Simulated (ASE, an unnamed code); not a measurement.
# Molecular dynamics of rock-salt NbC, an end member of the NbC–TaC series (64 atoms)

Aim: follow rock-salt NbC, an end member of the NbC–TaC series (64 atoms) for a short time with forces from DFT, then look at structure and electrons in the last frame.

Program: the unnamed code. Level of theory: Kohn-Sham DFT, PBE, PAW (set soft_2), plane waves. Results are calculated unless marked as measured.

### 1. The structure

The cell holds 64 atoms: 32 Nb and 32 C. Cell: a = 8.940 Å, b = 8.940 Å, c = 8.940 Å, α = 90.0°, β = 90.0°, γ = 90.0°. It derives from NbC (rock-salt), repeated 2×2×2. Rock-salt NbC, 2 x 2 x 2 conventional cells, 0 of 32 Nb sites given to Ta at random (x = 0.000), lattice by Vegard's rule (a = 4.47 Å); every coordinate displaced by a Gaussian of 0.05 Å.

### 2. Dynamics at 300 K

A Nosé–Hoover thermostat steers the temperature while disturbing the dynamics little. The time step is 1.0 fs.

Contents of input.yaml:

```yaml
crystal:
  lattice:
    - [8.94, 0.0, 0.0]
    - [0.0, 8.94, 0.0]
    - [0.0, 0.0, 8.94]
  atoms:
    - { symbol: Nb, position: [0.00079, 0.9917, 0.00206] }
    - { symbol: C, position: [0.2454, 0.00787, 0.0042] }
    - { symbol: Nb, position: [0.99612, 0.24707, 0.24269] }
    - { symbol: C, position: [0.2452, 0.25739, 0.24955] }
    - { symbol: Nb, position: [0.25506, 0.00743, 0.2574] }
    - { symbol: C, position: [0.99832, 0.00239, 0.24621] }
    - { symbol: Nb, position: [0.25565, 0.25473, 0.00322] }
    - { symbol: C, position: [0.9947, 0.25266, 0.99111] }
    - { symbol: Nb, position: [0.99968, 0.00247, 0.50489] }
    - { symbol: C, position: [0.2541, 0.99407, 0.48944] }
    - { symbol: Nb, position: [0.99693, 0.25083, 0.75486] }
    - { symbol: C, position: [0.25577, 0.2575, 0.75269] }
    - { symbol: Nb, position: [0.24077, 0.99682, 0.74691] }
    - { symbol: C, position: [0.99603, 0.01208, 0.74736] }
    - { symbol: Nb, position: [0.24509, 0.24406, 0.50251] }
    - { symbol: C, position: [0.01191, 0.2456, 0.50925] }
    - { symbol: Nb, position: [0.99185, 0.50168, 0.99492] }
    - { symbol: C, position: [0.25085, 0.50567, 0.00067] }
    - { symbol: Nb, position: [0.99416, 0.75486, 0.24569] }
    - { symbol: C, position: [0.25363, 0.74825, 0.24609] }
    - { symbol: Nb, position: [0.25123, 0.49232, 0.24633] }
    - { symbol: C, position: [0.99997, 0.48979, 0.25312] }
    - { symbol: Nb, position: [0.24993, 0.7473, 0.9934] }
    - { symbol: C, position: [0.0029, 0.74149, 0.99702] }
    - { symbol: Nb, position: [0.00849, 0.50081, 0.50126] }
    - { symbol: C, position: [0.24273, 0.49476, 0.4935] }
    - { symbol: Nb, position: [0.00323, 0.75009, 0.74334] }
    - { symbol: C, position: [0.25125, 0.74512, 0.75827] }
    - { symbol: Nb, position: [0.25275, 0.50721, 0.74933] }
    - { symbol: C, position: [0.99811, 0.50711, 0.7542] }
    - { symbol: Nb, position: [0.2425, 0.75792, 0.50433] }
    - { symbol: C, position: [0.00462, 0.76089, 0.50465] }
    - { symbol: Nb, position: [0.49837, 0.00623, 0.00525] }
    - { symbol: C, position: [0.74071, 0.99174, 0.00631] }
    - { symbol: Nb, position: [0.49388, 0.25317, 0.25542] }
    - { symbol: C, position: [0.74913, 0.24748, 0.2546] }
    - { symbol: Nb, position: [0.74508, 0.00089, 0.25383] }
    - { symbol: C, position: [0.49453, 0.00139, 0.25524] }
    - { symbol: Nb, position: [0.7492, 0.24148, 0.99647] }
    - { symbol: C, position: [0.49501, 0.25554, 0.99987] }
    - { symbol: Nb, position: [0.49774, 0.99363, 0.50331] }
    - { symbol: C, position: [0.75247, 0.99206, 0.49956] }
    - { symbol: Nb, position: [0.4944, 0.25678, 0.75257] }
    - { symbol: C, position: [0.75035, 0.25529, 0.7482] }
    - { symbol: Nb, position: [0.74122, 0.99467, 0.74688] }
    - { symbol: C, position: [0.49935, 0.99713, 0.75485] }
    - { symbol: Nb, position: [0.74899, 0.25285, 0.49728] }
    - { symbol: C, position: [0.5023, 0.25377, 0.50146] }
    - { symbol: Nb, position: [0.50868, 0.50222, 0.00471] }
    - { symbol: C, position: [0.74102, 0.48527, 0.0075] }
    - { symbol: Nb, position: [0.50317, 0.74432, 0.26806] }
    - { symbol: C, position: [0.74579, 0.74502, 0.2465] }
    - { symbol: Nb, position: [0.74975, 0.49947, 0.24165] }
    - { symbol: C, position: [0.50234, 0.50027, 0.25636] }
    - { symbol: Nb, position: [0.74758, 0.74732, 0.99533] }
    - { symbol: C, position: [0.49941, 0.74183, 0.00029] }
    - { symbol: Nb, position: [0.5023, 0.49758, 0.49799] }
    - { symbol: C, position: [0.74754, 0.49309, 0.49615] }
    - { symbol: Nb, position: [0.49934, 0.75722, 0.74668] }
    - { symbol: C, position: [0.74869, 0.75263, 0.75438] }
    - { symbol: Nb, position: [0.76076, 0.50755, 0.75688] }
    - { symbol: C, position: [0.50018, 0.49844, 0.75583] }
    - { symbol: Nb, position: [0.7574, 0.74431, 0.49249] }
    - { symbol: C, position: [0.49029, 0.75464, 0.49905] }
kpoints:
  mp_grid: { grid: [1, 1, 1] }
hamiltonian:
  xc: pbe
scf:
  occupations: { method: fermi_dirac, width: 0.025 }
output:
  forces: true
md:
  timestep: 1.0
  n_steps: 53
  ensemble: nvt_nose_hoover
  temperature: 300
  initial_velocities: maxwell_boltzmann
  seed: 9393
```

Run with:

```sh
$ dft run input.yaml --threads 8 --pin off --max-ram 15872MiB --backend cpu --events-out ev --progress --plain --runs-dir out
```

Numbers of over 12 decimals in the logs are rounded to 6 here.

The program printed:

```text
Warning: md: disabling space-group detection — thermal motion breaks the input geometry's symmetry, so no spatial operation reduces the k-mesh or symmetrises the density; time reversal is kept, so that k and −k are solved as one point where they differ and the mesh holds both, and exact exchange and, on two spinor components, a DFT+U term hold to it where the run has them: [...]
Engine: dft, aarch64-unknown-linux-gnu
Pseudopotentials: kind: paw
Pseudopotential: Nb, paw, valence charge 13, recommended cutoff 420 eV (normal), Nb.paw
Pseudopotential: C, paw, valence charge 4, recommended cutoff 420 eV (normal), C.paw
[... 5 lines on functional and potentials left out ...]
Crystal: 64 atoms, lattice volume = 714.517 Å³
Basis set: ecut = 420 eV, 13949 PW (Γ), exchange–correlation on 120×120×120 points (8 copies of the dense FFT grid, shifted against one another)
Bands: 336, of which v1, the nominal top of the filled ones, is band 272 counted from 1 (271 counted from 0)
Symmetry: 1 space group operations
k-points: 1
[... 5 lines on functional and potentials left out ...]
Initial density: superposition of atomic densities (neutral atoms: chi_scale 0, normalization atom), corrected by the library's trained network
Initial wavefunctions: pseudopotential atomic-orbital guess
Functional: x = pbe(κ = 0.804, μ = 0.219515), c = pbe(β = 0.066725)
SCF iter   1: F=—  HF=-153728.273034 eV  |F-HF|=—  |Δ(HF+E_count)|=         —  Δρ=1.10e-2  dr2=9.93e-1  ethr=1.77e-3  ⟨swp⟩=5.0  Hψ=1221  notcnv=0  defer=26
preconditioner: auto → Kerker (q_TF=auto, 2.607 Å⁻¹)  [metal: Δε(μ)=0.022 eV  Ē_g=7.475 eV  σ=0.025 eV  W_gap=0.22  n_scr=202 (ndim 8)  ℏωp=23.6 eV  f_vac=0.000  D(μ)=52.78/eV (n_scr^D=618)]
SCF iter   2: F=—  HF=-153728.108886 eV  |F-HF|=—  |Δ(HF+E_count)|=   1.64e-1  Δρ=5.37e-3  dr2=2.21e-1  ethr=1.83e-4  ⟨swp⟩=2.0  Hψ=406  notcnv=0  defer=36
SCF iter   3: F=—  HF=-153728.058743 eV  |F-HF|=—  |Δ(HF+E_count)|=   5.01e-2  Δρ=1.12e-3  dr2=1.07e-2  ethr=4.06e-5  ⟨swp⟩=2.0  Hψ=457  notcnv=0  defer=36
SCF iter   4: F=—  HF=-153728.057138 eV  |F-HF|=—  |Δ(HF+E_count)|=   1.61e-3  Δρ=2.82e-4  dr2=7.42e-4  ethr=1.96e-6  ⟨swp⟩=2.0  Hψ=430  notcnv=0  defer=36
SCF iter   5: F=—  HF=-153728.057017 eV  |F-HF|=—  |Δ(HF+E_count)|=   1.20e-4  Δρ=7.07e-5  dr2=6.78e-5  ethr=1.36e-7  ⟨swp⟩=2.0  Hψ=440  notcnv=0  defer=36
SCF iter   6: F=—  HF=-153728.057878 eV  |F-HF|=—  |Δ(HF+E_count)|=   8.61e-4  Δρ=1.78e-5  dr2=4.88e-6  ethr=1.25e-8  ⟨swp⟩=2.0  Hψ=445  notcnv=0  defer=36
SCF iter   7: F=—  HF=-153728.057452 eV  |F-HF|=—  |Δ(HF+E_count)|=   4.26e-4  Δρ=6.07e-6  dr2=4.26e-7  ethr=8.97e-10  ⟨swp⟩=2.0  Hψ=376  notcnv=0  defer=36
SCF iter   8: F=-153728.057452 eV  HF=-153728.057452 eV  |F-HF|=1.51e-8  |Δ(HF+E_count)|=   6.30e-8  Δρ=1.06e-6  dr2=2.06e-8  ethr=1.18e-11  ⟨swp⟩=4.0  Hψ=983  notcnv=0
SCF 1 converged in 8 iterations: F = -153728.057452 eV  dr2 = 2.06e-8
  greatest PAW one-centre occupation: 0.998 electrons in one spin orbital (limit 2), on the Nb atom at site 22 (counted from 0), in its partial waves of l = 0
md step     0: t =     0.00 fs  T =   300.0 K  F+E_penalty+E_count = -153728.05745192 eV  E_kin = 2.443014 eV  conserved = -153725.61443794 eV  (8 SCF iters)
[...]
md step     1: t =     1.00 fs  T =   297.2 K  F+E_penalty+E_count = -153728.03415113 eV  E_kin = 2.419860 eV  conserved = -153725.61429202 eV  (6 SCF iters)
[...]
md step     2: t =     2.00 fs  T =   295.4 K  F+E_penalty+E_count = -153728.01974123 eV  E_kin = 2.405575 eV  conserved = -153725.61417194 eV  (6 SCF iters)
md step     3: t =     3.00 fs  T =   295.0 K  F+E_penalty+E_count = -153728.01610051 eV  E_kin = 2.402029 eV  conserved = -153725.61408939 eV  (6 SCF iters)
md step     4: t =     4.00 fs  T =   296.0 K  F+E_penalty+E_count = -153728.02451647 eV  E_kin = 2.410501 eV  conserved = -153725.61405307 eV  (6 SCF iters)
md step     5: t =     5.00 fs  T =   298.6 K  F+E_penalty+E_count = -153728.04555038 eV  E_kin = 2.431545 eV  conserved = -153725.61406874 eV  (3 SCF iters)
md step     6: t =     6.00 fs  T =   302.7 K  F+E_penalty+E_count = -153728.07895167 eV  E_kin = 2.464905 eV  conserved = -153725.61413822 eV  (4 SCF iters)
md step     7: t =     7.00 fs  T =   308.2 K  F+E_penalty+E_count = -153728.12363759 eV  E_kin = 2.509496 eV  conserved = -153725.61425701 eV  (3 SCF iters)
md step     8: t =     8.00 fs  T =   314.8 K  F+E_penalty+E_count = -153728.17774599 eV  E_kin = 2.563455 eV  conserved = -153725.61441689 eV  (3 SCF iters)
md step     9: t =     9.00 fs  T =   322.3 K  F+E_penalty+E_count = -153728.23875840 eV  E_kin = 2.624264 eV  conserved = -153725.61460611 eV  (3 SCF iters)
md step    10: t =    10.00 fs  T =   330.2 K  F+E_penalty+E_count = -153728.30367868 eV  E_kin = 2.688925 eV  conserved = -153725.61481036 eV  (6 SCF iters)
md step    11: t =    11.00 fs  T =   338.2 K  F+E_penalty+E_count = -153728.36924759 eV  E_kin = 2.754176 eV  conserved = -153725.61501656 eV  (3 SCF iters)
md step    12: t =    12.00 fs  T =   345.9 K  F+E_penalty+E_count = -153728.43217089 eV  E_kin = 2.816721 eV  conserved = -153725.61520947 eV  (3 SCF iters)
md step    13: t =    13.00 fs  T =   352.9 K  F+E_penalty+E_count = -153728.48934161 eV  E_kin = 2.873449 eV  conserved = -153725.61537606 eV  (3 SCF iters)
md step    14: t =    14.00 fs  T =   358.8 K  F+E_penalty+E_count = -153728.53803943 eV  E_kin = 2.921631 eV  conserved = -153725.61550856 eV  (3 SCF iters)
md step    15: t =    15.00 fs  T =   363.4 K  F+E_penalty+E_count = -153728.57609602 eV  E_kin = 2.959093 eV  conserved = -153725.61559902 eV  (3 SCF iters)
md step    16: t =    16.00 fs  T =   366.5 K  F+E_penalty+E_count = -153728.60201741 eV  E_kin = 2.984335 eV  conserved = -153725.61564185 eV  (3 SCF iters)
md step    17: t =    17.00 fs  T =   368.0 K  F+E_penalty+E_count = -153728.61505891 eV  E_kin = 2.996611 eV  conserved = -153725.61563418 eV  (3 SCF iters)
md step    18: t =    18.00 fs  T =   367.9 K  F+E_penalty+E_count = -153728.61525052 eV  E_kin = 2.995948 eV  conserved = -153725.61557704 eV  (3 SCF iters)
md step    19: t =    19.00 fs  T =   366.3 K  F+E_penalty+E_count = -153728.60337514 eV  E_kin = 2.983127 eV  conserved = -153725.61547734 eV  (3 SCF iters)
md step    20: t =    20.00 fs  T =   363.4 K  F+E_penalty+E_count = -153728.58090234 eV  E_kin = 2.959617 eV  conserved = -153725.61534156 eV  (6 SCF iters)
md step    21: t =    21.00 fs  T =   359.5 K  F+E_penalty+E_count = -153728.54988219 eV  E_kin = 2.927471 eV  conserved = -153725.61517844 eV  (3 SCF iters)
md step    22: t =    22.00 fs  T =   354.8 K  F+E_penalty+E_count = -153728.51280851 eV  E_kin = 2.889186 eV  conserved = -153725.61499863 eV  (3 SCF iters)
md step    23: t =    23.00 fs  T =   349.7 K  F+E_penalty+E_count = -153728.47245808 eV  E_kin = 2.847543 eV  conserved = -153725.61481200 eV  (3 SCF iters)
[...]
md step    46: t =    46.00 fs  T =   334.3 K  F+E_penalty+E_count = -153728.40198044 eV  E_kin = 2.722066 eV  conserved = -153725.61524041 eV  (3 SCF iters)
md step    47: t =    47.00 fs  T =   327.8 K  F+E_penalty+E_count = -153728.35291065 eV  E_kin = 2.669732 eV  conserved = -153725.61516681 eV  (3 SCF iters)
md step    48: t =    48.00 fs  T =   320.8 K  F+E_penalty+E_count = -153728.29853384 eV  E_kin = 2.612112 eV  conserved = -153725.61507796 eV  (3 SCF iters)
md step    49: t =    49.00 fs  T =   313.2 K  F+E_penalty+E_count = -153728.24033860 eV  E_kin = 2.550712 eV  conserved = -153725.61497683 eV  (3 SCF iters)
md step    50: t =    50.00 fs  T =   305.4 K  F+E_penalty+E_count = -153728.18003178 eV  E_kin = 2.487255 eV  conserved = -153725.61486520 eV  (6 SCF iters)
md step    51: t =    51.00 fs  T =   297.6 K  F+E_penalty+E_count = -153728.11949485 eV  E_kin = 2.423635 eV  conserved = -153725.61474658 eV  (3 SCF iters)
md step    52: t =    52.00 fs  T =   290.0 K  F+E_penalty+E_count = -153728.06072305 eV  E_kin = 2.361854 eV  conserved = -153725.61462609 eV  (3 SCF iters)
[...]
md step    53: t =    53.00 fs  T =   282.9 K  F+E_penalty+E_count = -153728.00574742 eV  E_kin = 2.303948 eV  conserved = -153725.61450752 eV  (6 SCF iters)
SCF converged after 6 iterations
Free energy (F): -153728.005747 eV
Harris-Foulkes:  -153728.005747 eV  (|F-HF|=2.43e-8)
Internal energy: -153727.908348 eV  (E = F + TS)
E sigma→0 (E₀):  -153727.957048 eV
Entropy (-TS):   -0.097399 eV (-1.522 meV/atom)
Fermi energy:    19.310447 eV
--- Per-component energies (eV) ---
  E_band       = -1067.957848
  E_kinetic    = 15535.243744
  E_local      = -22579.562139  (includes V_loc(G=0)·N_el)
  E_nonlocal   = 4593.870705
  E_hartree    = 6888.862692
  E_xc         = -7209.578163
  E_vxc        = -8794.453496  (∫ρ·V_xc dr)
  E_paw        = -101483.990403  (= ΣΔE_a)
  E_vpaw       = -3600.781090  (= ΣTr[D̂ρ^β])
  E_aug_tail   = 0.000428  (compensation charges beyond the density's cutoff)
  E_ewald      = -49472.755213
  E_smearing   = -0.097399  (= −TS)
  E_closure    = -0.000000  (closes the sum)
  Σ components = -153728.005747   (vs F -153728.005747, Δ=0.00e0)
--- Forces (eV/Å), atoms counted from 1 ---
  atom   1  Nb    -1.19408136    -0.85560467    -0.81126441
  atom   2  C      0.11578438     0.61153583    -1.78045850
  atom   3  Nb     0.12700605     0.31807045     0.24979482
  atom   4  C     -0.31515611    -0.57784187     0.82546292
  atom   5  Nb    -0.13440062     0.66706529     1.62208672
  atom   6  C     -0.13394425    -0.45659662    -0.51033808
  atom   7  Nb     0.40653243    -0.48560548     0.98410556
  atom   8  C      0.31013168    -0.74038262     1.84868072
  atom   9  Nb    -0.44507574    -0.17993056     0.63188013
  atom  10  C      0.24081011     0.03445475     0.69111945
  atom  11  Nb     0.07971259     0.69858569    -0.47335368
  atom  12  C     -0.46477042    -0.24788271    -0.01810396
  atom  13  Nb     0.15628090    -0.77350099    -0.91603036
  atom  14  C      0.24241252    -1.03426992     0.15102811
[...]
atom  63  Nb    -0.56384484     0.54196633     0.30170816
  atom  64  C      0.03226379     0.29855681     0.11772160
  max |Σ_I F_I| component: 3.37e-5 eV/Å
--- MD trajectory: 53 steps, t = 0.0 → 53.0 fs ---
  final state: T = 282.9 K   F+E_penalty+E_count = -153728.00574742 eV   E_kin = 2.303948 eV
  conserved energy: peak-to-peak 1.589e-3 eV (2.482e-5 eV/atom) over 53.0 fs
```

It took 89 s on 8 threads of Arm Neoverse V2, shared host; peak memory 1.1 GiB.

The program notes that it switched symmetry off.

The trajectory, sampled:

```
time (fs)  T (K)  potential (meV/atom)  conserved (meV/atom)
      0.0    300                   0.0                  0.00
      4.0    296                   0.5                  0.01
      7.0    308                  -1.0                  0.00
     11.0    338                  -4.9                 -0.01
     14.0    359                  -7.5                 -0.02
     18.0    368                  -8.7                 -0.02
     21.0    359                  -7.7                 -0.01
     25.0    340                  -5.2                  0.00
     28.0    330                  -4.0                  0.00
     32.0    332                  -4.4                  0.00
     35.0    341                  -5.8                 -0.01
     39.0    352                  -7.3                 -0.01
     42.0    351                  -7.3                 -0.01
     46.0    334                  -5.4                 -0.01
     49.0    313                  -2.9                 -0.01
     53.0    283                   0.8                  0.00
```

Mean square displacement from the first frame to the last: Nb 0.018 Å², C 0.0091 Å².

The mean square displacement by time lag:

```
time lag (fs)   C (Å²)  Nb (Å²)
          1.0   7.5e-5   8.3e-6
          2.0   3.0e-4   3.3e-5
          3.0   6.7e-4   7.5e-5
          4.0  0.00119   1.3e-4
          5.0  0.00184   2.1e-4
          6.0  0.00263   3.0e-4
          7.0  0.00354   4.1e-4
          8.0  0.00456   5.4e-4
          9.0  0.00569   6.8e-4
         10.0  0.00691   8.4e-4
         11.0  0.00819  0.00102
         12.0  0.00954  0.00121
         14.0   0.0124  0.00165
         15.0   0.0138  0.00189
         16.0   0.0152  0.00214
         17.0   0.0166  0.00241
         18.0   0.0180  0.00270
         19.0   0.0193  0.00300
         20.0   0.0205  0.00331
         21.0   0.0217  0.00363
         22.0   0.0227  0.00397
         23.0   0.0237  0.00433
         24.0   0.0245  0.00469
         25.0   0.0252  0.00507
         27.0   0.0262  0.00585
```

Over the second half of 53 fs the temperature averages 331 K with swings of 19 K r.m.s. The conserved energy stays within 0.025 meV/atom, peak to peak. From first frame to last Nb has the largest mean square displacement, 0.018 Å² at the end; the farthest move is 0.26 Å. The run spans 0.05 ps, too short for its means to be equilibrium values.

### 3. Distances and neighbours late in the run

The g(r) is a mean over the second half; what follows it is taken at the last frame.

Density 7.80 g/cm³, 11.16 Å³ an atom.

Mean of 15 frames. g(r), total and by pair (bins of 0.2 Å):

```
r (Å)  total   C-C  C-Nb  Nb-Nb
 2.00   0.09  0.00  0.18   0.00
 2.20   4.32  0.00  8.65   0.00
 2.40   0.93  0.00  1.86   0.00
 2.60   0.00  0.00  0.00   0.00
 2.80   0.00  0.00  0.00   0.00
 3.00   1.10  2.29  0.00   2.09
 3.20   4.12  8.12  0.00   8.41
 3.40   0.11  0.27  0.00   0.18
 3.60   0.02  0.00  0.04   0.00
 3.80   1.55  0.00  3.10   0.00
 4.00   0.80  0.00  1.60   0.00
 4.20   0.01  0.01  0.00   0.04
 4.40   0.85  1.76  0.00   1.65
 4.60   0.47  0.90  0.00   0.98
 4.80   0.39  0.00  0.77   0.00
 5.00   3.54  0.00  7.08   0.00
 5.20   0.37  0.03  0.69   0.06
 5.40   2.22  4.46  0.00   4.42
 5.60   1.30  2.62  0.00   2.60
 5.80   0.01  0.00  0.00   0.04
 6.00   0.00  0.01  0.00   0.00
 6.20   0.48  1.01  0.00   0.93
 6.40   0.84  1.61  0.01   1.73
 6.60   1.42  0.04  2.82   0.01
 6.80   1.56  0.04  3.08   0.05
 7.00   1.41  2.86  0.02   2.74
 7.20   0.84  1.37  0.26   1.47
 7.40   1.59  0.00  3.19   0.00
```

Bonds by pair of elements; cutoffs follow the first minimum of g(r), held within bounds set by covalent radii, and pairs that aren't listed don't count as bonded:

```
pair A-B  cutoff (Å)  bonds  mean length (Å)  spread (Å)  shortest (Å)  B about A  A about B
    C-Nb        2.81    192             2.24       0.073          2.04          6          6
```

How many atoms have how many bonded neighbours:

```
element  mean   6
      C     6  32
     Nb     6  32
```

Bond angles (no mean is given where the spread exceeds 20°):

```
  angle  count  mean (°)  spread (°)
 C-Nb-C    480         -           -
Nb-C-Nb    480         -           -
```

For some of the pairs, g(r) has its first main peak near 3.16 Å (C-C), 2.23 Å (C-Nb) and 3.16 Å (Nb-Nb). With the cutoffs above, all C atoms have 6 and all Nb atoms have 6 bonded neighbours.

[end of part 1 of 2]

[Logs are printed without paths, hosts, clocks, repeated set-up lines and the standing remarks that a program may print on its own settings, such as how far it seeks lower states.]

[Hosts, paths, dates, database ids (printed as entryN), source tags and the programs' standing remarks are cut or masked in the printed files.]
